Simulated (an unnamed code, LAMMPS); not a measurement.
**A faulty run on Mg2+ triflate in dimethyl carbonate and dimethoxyethane at 300 K (230 atoms)**

Program: the unnamed code. The cell: 53 C, 47 O, 112 H, 4 S, 12 F and 2 Mg.

File input.yaml:

```yaml
crystal:
  lattice:
    - [13.94215, 0.0, 0.0]
    - [0.0, 13.94215, 0.0]
    - [0.0, 0.0, 13.94215]
  atoms:
    - { symbol: C, position: [0.51336, 0.13712, 0.8098] }
    - { symbol: O, position: [0.42598, 0.17812, 0.84984] }
    - { symbol: C, position: [0.44918, 0.2254, 0.93301] }
    - { symbol: C, position: [0.36048, 0.2576, 0.99371] }
    - { symbol: O, position: [0.37287, 0.32667, 0.06467] }
    - { symbol: C, position: [0.40704, 0.4188, 0.02883] }
    - { symbol: H, position: [0.56568, 0.19125, 0.79712] }
    - { symbol: H, position: [0.54875, 0.07354, 0.84652] }
    - { symbol: H, position: [0.49285, 0.10947, 0.73951] }
    - { symbol: H, position: [0.4954, 0.18304, 0.98228] }
    - { symbol: H, position: [0.49105, 0.28566, 0.90917] }
    - { symbol: H, position: [0.3035, 0.28759, 0.9469] }
    - { symbol: H, position: [0.32827, 0.19614, 0.03124] }
    - { symbol: H, position: [0.3504, 0.45138, 0.98007] }
    - { symbol: H, position: [0.39504, 0.46386, 0.09425] }
    - { symbol: H, position: [0.48291, 0.41272, 0.00591] }
    - { symbol: C, position: [0.60235, 0.38834, 0.30429] }
    - { symbol: O, position: [0.57051, 0.30858, 0.25218] }
    [... 206 atom lines left out ...]
    - { symbol: C, position: [0.118, 0.07448, 0.28606] }
    - { symbol: F, position: [0.11629, 0.15234, 0.22611] }
    - { symbol: F, position: [0.04527, 0.01927, 0.25618] }
    - { symbol: F, position: [0.20155, 0.02798, 0.2766] }
    - { symbol: Mg, position: [0.22076, 0.31278, 0.47057] }
    - { symbol: Mg, position: [0.929, 0.09154, 0.56272] }
kpoints:
  mp_grid: { grid: [1, 1, 1] }
hamiltonian:
  xc: pbe
  dispersion: d3bj
scf:
  occupations: { method: fixed }
  eigensolver: { kind: { support_functions: { accuracy: medium, radius: 2.0 } } }
  max_iter: 50
output:
  forces: true
```

Command:

```console
$ dft run input.yaml --threads 8 --pin off --max-ram 15872MiB --backend cpu --events-out ev --progress --plain --runs-dir out
```

The log of the run:

```text
Warning: scf.eigensolver.kind.support_functions: disabling space-group detection — the functions' gradient is summed over unrotated k-points, so no spatial operation reduces the k-mesh or symmetrises the density; time reversal is kept, so that k and −k are solved as one point where they differ and the mesh holds both, and exact exchange and, on two spinor components, a DFT+U term hold to it where the run has them: [...]
Warning: basis.ecutwfc = 631 eV, auto-derived: no grid that the accuracy of the support functions lays serves the files at the lower one that their records recommend; a deck with other species or settings can derive another value
settings of this run that can trade accuracy for cost: scf.eigensolver.kind.support_functions [...]
Engine: dft, aarch64-unknown-linux-gnu
Pseudopotentials: kind: paw
Pseudopotential: C, paw, valence charge 4, recommended cutoff 420 eV (normal), C.paw
Pseudopotential: O, paw, valence charge 6, recommended cutoff 420 eV (normal), O.paw
Pseudopotential: H, paw, valence charge 1, recommended cutoff 420 eV (normal), H.paw
Pseudopotential: S, paw, valence charge 6, recommended cutoff 420 eV (normal), S.paw
Pseudopotential: F, paw, valence charge 7, recommended cutoff 420 eV (normal), F.paw
Pseudopotential: Mg, paw, valence charge 10, recommended cutoff 420 eV (normal), Mg.paw
[... 5 lines on functional and potentials left out ...]
Error: SCF: the radius of support functions is under 3.34 Å, the least for these sites at the functions' level (scf.eigensolver.kind.support_functions.accuracy). Use scf.eigensolver.kind: auto, or type scf.eigensolver.kind.support_functions.radius at least as long, [...]
```

It took 3.8 s on 8 threads of Arm Neoverse V2, shared host; peak memory 0.79 GiB.

Q: Name the fault and the fix.

A radius far too short: support_functions.accuracy = "medium" and support_functions.radius = 2.0.

The fix is to leave the radius at the level's default.

The run ended with an error.

[Logs are printed without paths, hosts, clocks, repeated set-up lines and the standing remarks that a program may print on its own settings, such as how far it seeks lower states.]

[Hosts, paths, dates, database ids (printed as entryN), source tags and the programs' standing remarks are cut or masked in the printed files.]
